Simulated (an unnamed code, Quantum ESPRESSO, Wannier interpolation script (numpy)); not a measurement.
# Turning the moments of free-standing triangular Mo monolayer, spacing 3.288 A

The moments of free-standing triangular Mo monolayer, spacing 3.288 A are set along different axes. Does the Hall vector follow them, and does its size change?

Calculated with the unnamed code; PBE, plane waves, spinors with spin–orbit coupling; Wannier interpolation.

Report form: the programs' logs are mostly left out.

### Step 1. The starting structure

The cell holds 1 atom: 1 Mo. Cell: a = 3.288 Å, b = 3.288 Å, c = 14.000 Å, α = 90.0°, β = 90.0°, γ = 120.0°. model lattice. Vacuum lies along c.

 

### Step 2. Self-consistent run, the unnamed code

Without spin–orbit coupling the anomalous Hall conductivity of a collinear magnet vanishes, so the run uses two-component states. It also sets the energy scale for the windows of the Wannier step. With the coupling on, the direction of the moments lowers the symmetry and decides which components may be finite. A path through the zone is solved too, as a test for the model.

Starting order: parallel moments, majority spin along (0.00, 0.00, 1.00).

input.yaml reads:

```yaml
crystal:
  lattice:
    - [3.288, 0.0, 0.0]
    - [-1.644, 2.847492, 0.0]
    - [0.0, 0.0, 14.0]
  atoms:
    - { symbol: Mo, position: [0.0, 0.0, 0.5], spin: 1.0, spin_axis: [0.0, 0.0, 1.0] }
kpoints:
  mp_grid: { grid: [7, 7, 1] }
  band_path:
    path:
      - [0.0, 0.0, 0.0]
      - [0.4999999689, 4.15e-08, 0.0]
      - [0.3333333126, 0.3333333955, 0.0]
      - [0.0, 0.0, 0.0]
    npoints: 15
scf:
  occupations: { method: fermi_dirac, width: 0.05 }
  n_extra_bands: 14
  max_iter: 120
hamiltonian:
  xc: pbe
  pseudopotentials: { kind: nc_fr }
magnetization:
  noncollinear: true
  spin_orbit: true
basis:
  ecutwfc: 870.0
output:
  write_bands: true
  eigenvalues: true
checkpoint:
  write: ck
```

Command:

```sh
dft run input.yaml --threads 2 --pin off --max-ram 6144MiB --backend cpu --events-out ev --progress --plain --runs-dir out
```

Elapsed: 49 s, on 2 threads of Arm Neoverse V2, shared host; peak memory 0.8 GiB; 96 s of CPU time.

This step gave:

- Fermi energy: -0.9447 eV
- magnetization: 4.039 μB

The run ends ferromagnetic, in the typed pattern.

The cutoff lies under the one recommended for these potentials, to save time; total energies need not be converged at it.

### Step 3. Overlaps and projections

The dense sums are done on a tight-binding model made from this coarse mesh. The frozen window covers the Fermi energy, where the model has to be best; the outer window reaches high to give the trial orbitals states to project on.

Trial orbitals: Mo 5s, Mo 5p and Mo 4d (18 spinor functions). The windows are counted from the Fermi energy of the run before: outer to 38.0 eV above it, frozen to 3.0 eV.

input.yaml, the sections that differ from step 2:

```yaml
kpoints:
  mp_grid: { grid: [7, 7, 1] }
checkpoint:
  read: ck
  post_process_only: true
output:
  wannier:
    kmesh: [5, 5, 1]
    projections:
      - { species: Mo, l: s, shell: 5 }
      - { species: Mo, l: p, shell: 5 }
      - { species: Mo, l: d, shell: 4 }
    seedname: w
    disentanglement: { window: [-5.49, 37.06], frozen_window: [-5.49, 2.06] }
# crystal, scf, hamiltonian, magnetization, basis: as in step 2
```

The job ended after 4.2 min (2 threads; peak memory 2.2 GiB).

The run warns that some states missed the solver's threshold; the test on the path below shows whether that reached the model.

The run wrote the overlaps, projections and energies for the next step.

### Step 4. Sums over the zone

Now the model is summed over the zone. Several meshes show the convergence; the finer ones use the symmetry of the state to skip equivalent points.

A script picks the subspace from the projections, lowers the spread by a short descent, and takes spin and orbital operators from the orthonormalised projections. Pairs of states closer than 0.02 eV are damped in the spin and orbital sums (the key broadening serves the optics alone). Meshes are rounded to multiples of the Wannier mesh, and the results are averaged over the point group, which imposes its zeros and equalities. The tops of the windows are set anew from the energies on the Wannier mesh. The key l_leaves_out drops the listed p shells from the orbital operator. The cell holds 14.0 Å along the normal, vacuum included. Logs give S/cm of that cell; tables and results give the sheet's conductance, and components with a current or field along the normal have no meaning. The axis is that of the majority spin, which the programs print as a positive magnetization.

berry.in reads:

```
seed = w
model = projections
fermi_energy = -0.94470
temperature = 200
threads = 2
electrons = 6
moments = -0.000 -0.000 2.449
meshes = 55 55 1  125 125 1  185 185 1
reduce_mesh = true
outer_window = -5.49 36.72
frozen_window = -5.49 2.06
subspace_iterations = 15
spread_steps = 150
start = atomic
l_leaves_out = 2  # p shells of the metals
broadening = 0.2
plane = -0.5 -0.5 -0.0  1 0 0  0 1 0
plane_points = 61
node_window = 0.2
node_mesh = 14
tight_binding_limit = true
bands_file = bands.tsv
path = 0 0 0  0.49999997 4.15e-08 0  0.33333331 0.3333334 0  0 0 0
check_window = 1.5
```

Command:

```sh
python berry.py berry.in
```

It took 8.6 s on 2 threads; peak memory 0.43 GiB; 11 s of CPU time.

Counting electrons on the dense mesh moves the Fermi energy by -80 meV from the typed one; the mesh and smearing of the self-consistent run and the miss of the model all enter. All sums of the script use the moved value.

The model follows the run's bands within 1.5 eV of the Fermi energy to 24 meV r.m.s. and 138 meV at worst, inside the 50 and 400 meV that were set as limits.

On the meshes from coarse to fine the Hall conductance at 200 K reads -1.282, -1.190 and -1.205 e²/h. The last step changes it by about 1 %, so at the Fermi energy the sum has settled for this model.

On the meshes from coarse to fine the spin Hall component z:xy at 200 K reads 0.086, 0.102 and 0.102 (hbar/e) e²/h. The value is small.

T = 200 K, mesh [185, 185, 1]. Table of anomalous Hall conductivity, xy by shift of the Fermi energy, zero at the neutral filling:

| shift of the Fermi energy (eV) | anomalous Hall conductivity, xy (e²/h) |
| --- | --- |
| -1.50 | 0.313 |
| -1.35 | 0.377 |
| -1.20 | 0.338 |
| -1.05 | 0.851 |
| -0.95 | 0.832 |
| -0.80 | 0.396 |
| -0.65 | 0.624 |
| -0.50 | -1.25 |
| -0.35 | -0.231 |
| -0.20 | -0.391 |
| -0.05 | -1.78 |
| 0.00 | -1.21 |
| 0.05 | -0.959 |
| 0.20 | 0.06 |
| 0.35 | 0.426 |
| 0.50 | -1.33 |
| 0.65 | -0.425 |
| 0.80 | -2.03 |
| 0.95 | -1.47 |
| 1.05 | -1.21 |
| 1.20 | -1.43 |
| 1.35 | -1.49 |
| 1.50 | -0.778 |

T = 200 K, mesh [185, 185, 1]. The spin Hall conductivity, z:xy by shift of the Fermi energy, zero at the neutral filling:

shift of the Fermi energy (eV), spin Hall conductivity, z:xy ((hbar/e) e²/h) and a bar from the least value:
```
    -1.50     -0.222 ######
    -1.35     -0.167 #######
    -1.20     -0.167 #######
    -1.05     -0.434 
    -0.95     -0.441 
    -0.80     -0.253 #####
    -0.65     -0.249 #####
    -0.50     -0.418 #
    -0.35     -0.022 ###########
    -0.20      0.013 ############
    -0.05     -0.287 ####
     0.00      0.102 ###############
     0.05      0.246 ###################
     0.20      0.038 #############
     0.35      0.272 ###################
     0.50      0.663 ##############################
     0.65      0.035 #############
     0.80      0.161 ################
     0.95     -0.348 ###
     1.05     -0.424 
     1.20     -0.148 ########
     1.35      0.099 ###############
     1.50      0.133 ################
```

### Step 5. The state with spin–orbit coupling, the unnamed code

The moments are set along another axis, and the chain is run anew.

Starting order: parallel moments, majority spin along (1.00, 0.00, 0.00).

input.yaml, the sections that differ from step 3:

```yaml
crystal:
  lattice:
    - [3.288, 0.0, 0.0]
    - [-1.644, 2.847492, 0.0]
    - [0.0, 0.0, 14.0]
  atoms:
    - { symbol: Mo, position: [0.0, 0.0, 0.5], spin: 1.0, spin_axis: [1.0, 0.0, 0.0] }
kpoints:
  mp_grid: { grid: [7, 7, 1] }
  band_path:
    path:
      - [0.0, 0.0, 0.0]
      - [0.4999999689, 4.15e-08, 0.0]
      - [0.3333333126, 0.3333333955, 0.0]
      - [0.0, 0.0, 0.0]
    npoints: 15
output:
  write_bands: true
  eigenvalues: true
checkpoint:
  write: ck
# scf, hamiltonian, magnetization, basis: as in step 3
```

Command:

```sh
dft run input.yaml --threads 2 --pin off --max-ram 6144MiB --backend cpu --events-out ev --progress --plain --runs-dir out
```

It took 63 s on 2 threads; peak memory 0.84 GiB.

Numbers from this step:

```
Fermi energy  : -0.9512 eV
magnetization : 4.042 μB
```

The run ends ferromagnetic, in the typed pattern.

### Step 6. The Wannier set

The Wannier step is made anew for this run.

Trial orbitals: Mo 5s, Mo 5p and Mo 4d (18 spinor functions). The windows are counted from the Fermi energy of the run before: outer to 38.0 eV above it, frozen to 3.0 eV.

input.yaml, the sections that differ from step 5:

```yaml
kpoints:
  mp_grid: { grid: [7, 7, 1] }
checkpoint:
  read: ck
  post_process_only: true
output:
  wannier:
    kmesh: [5, 5, 1]
    projections:
      - { species: Mo, l: s, shell: 5 }
      - { species: Mo, l: p, shell: 5 }
      - { species: Mo, l: d, shell: 4 }
    seedname: w
    disentanglement:
      window: [-5.49, 37.05]
      frozen_window: [-5.49, 2.05]
      conv_tol: 1.0e-07
      mix: 0.5
    minimise: true
    conv_tol: 1.0e-05
    max_iter: 1500
    write_tb: true
    ahc: { kmesh: [15, 15, 1], sigma_tolerance_s_per_cm: 25.0 }
# crystal, scf, hamiltonian, magnetization, basis: as in step 5
```

It took 6.3 min on 2 threads; peak memory 2.2 GiB; 13 min of CPU time.

This step gave:

* gauge-invariant spread: 19.21 Å²
* total spread: 24.54 Å²
* line searches of the spread: 66
* subspace iterations: 104
* mean miss of frozen states between mesh points: 0.03453 eV

The run warns that some states missed the solver's threshold; the test on the path below shows whether that reached the model.

### Step 7. Interpolation on dense meshes

The script again builds its own model from the overlaps and sums it.

berry.in reads:

```
seed = w
model = projections
fermi_energy = -0.95117
temperature = 200
threads = 2
electrons = 6
moments = 2.450 -0.000 -0.000
meshes = 55 55 1  125 125 1  185 185 1
reduce_mesh = true
outer_window = -5.49 36.72
frozen_window = -5.49 2.05
subspace_iterations = 15
spread_steps = 150
start = atomic
broadening = 0.05
plane = -0.5 -0.5 -0.0  1 0 0  0 1 0
plane_points = 61
node_window = 0.2
node_mesh = 14
tight_binding_limit = true
bands_file = bands.tsv
path = 0 0 0  0.49999997 4.15e-08 0  0.33333331 0.3333334 0  0 0 0
check_window = 1.5
```

Command:

```sh
python berry.py berry.in
```

It took 11 s on 2 threads; peak memory 0.43 GiB; 16 s of CPU time.

Counting electrons on the dense mesh moves the Fermi energy by -68 meV from the typed one; the mesh and smearing of the self-consistent run and the miss of the model all enter. All sums of the script use the moved value.

The model follows the run's bands within 1.5 eV of the Fermi energy to 26 meV r.m.s. and 173 meV at worst, inside the 50 and 400 meV that were set as limits.

The magnetic point group allows no Hall current in the plane, so the Hall and Nernst sums vanish at every filling.

### Step 8. Side by side

| run | Hall conductance, xy (e²/h) | miss along the path near the Fermi energy, r.m.s. (eV) | core-minutes |
| --- | --- | --- | --- |
| spin along (0.00, 0.00, 1.00) | -1.21 | 0.0236 | 10 |
| spin along (1.00, 0.00, 0.00) | 0 | 0.0257 | 15 |

### Step 9. Outcome

```json
{
 "Hall conductance, xy, spin along (0.00, 0.00, 1.00)": "-1.21 e²/h",
 "Hall conductance, xy, spin along (1.00, 0.00, 0.00)": "0 e²/h"
}
```

The sheet's Hall conductance is -1.21 e²/h with the spin along the normal and 0 e²/h with it in the plane, where the symmetry of this direction forbids it at every filling. The key l_leaves_out is set in some of the runs alone, so the orbital Hall values in their logs rest on different operators. Some of the Wannier steps also ran the program's own minimisation, which adds to their cost and isn't used in the sums. The free energy is lowest for spin along (0.00, 0.00, 1.00), by 0.45 meV a cell; on these meshes that difference is a rough guide at best. Only the intrinsic part is computed; wherever there are carriers, scattering adds side-jump and skew parts of either sign. The typed magnetic state was kept; it was not shown to be the lowest, and a real sample may order otherwise. The atoms were not relaxed.

[Logs and program files are shortened in this print: banners, set-up blocks, solver, clock and traceback lines can be left out without a mark of their own.]

[Logs are printed without paths, hosts, clocks, repeated set-up lines and the standing remarks that a program may print on its own settings, such as how far it seeks lower states.]

[Hosts, paths, dates, database ids (printed as entryN), source tags and the programs' standing remarks are cut or masked in the printed files.]

[Where a cell is said to come from a database of computed structures, the database is the Materials Project.]

[Lattice constants of own cells that a recipe calls measured were typed without a cited source.]

[This study's Quantum ESPRESSO runs used version 7.5.]
